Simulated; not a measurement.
```json
{"subject": "A hypothetical structure for YGa3Fe2", "lattice_ang": [[5.1981, 0.0, -0.0], [-2.599, 4.5016, -0.0], [-0.0, -0.0, 3.9626]], "atoms": [["Y", 1.0, 1.0, 0.0], ["Ga", 1.0, 0.5, 0.5], ["Ga", 0.5, 0.5, 0.5], ["Ga", 0.5, 0.0, 0.5], ["Fe", 0.6667, 0.3333, 1.0], ["Fe", 0.3333, 0.6667, 0.0]], "method": "DFT, PBEsol, plane-wave PAW, files of the set soft_1, scalar-relativistic, ferromagnetic start, cell and ions relaxed at zero pressure; PAW set soft_1 (and 1 further level or step)", "program": "unnamed code", "settings_of_one_run": "cutoff 420 eV, 6×6×6 k-mesh, Fermi-Dirac occupations, smearing width 0.05 eV, collinear spin, PAW set soft 1, starting moments 0 0 0 0 3 3 μB", "cost": "2 runs, 68 s in all on 4 threads of Arm Neoverse V1, shared host (the runs of this entry)", "notes": "The run is spin-polarised, with a total moment of 3.44 μB a cell (absolute 3.99). Bands cross the Fermi level, so it is a metal or semimetal at this level.", "results": {"space_group_relaxed": "P6/mmm", "conventional_cell": "a = 5.198, b = 5.198, c = 3.963 Å; α = 90.0°, β = 90.0°, γ = 120.0°", "volume_per_atom": "15.45 Å³ (guess 17.04)", "total_moment": "3.44 μB in the cell of 6 atoms"}}
```

[Logs are printed without paths, hosts, clocks, repeated set-up lines and the standing remarks that a program may print on its own settings, such as how far it seeks lower states.]

[Hosts, paths, dates, database ids (printed as entryN), source tags and the programs' standing remarks are cut or masked in the printed files.]
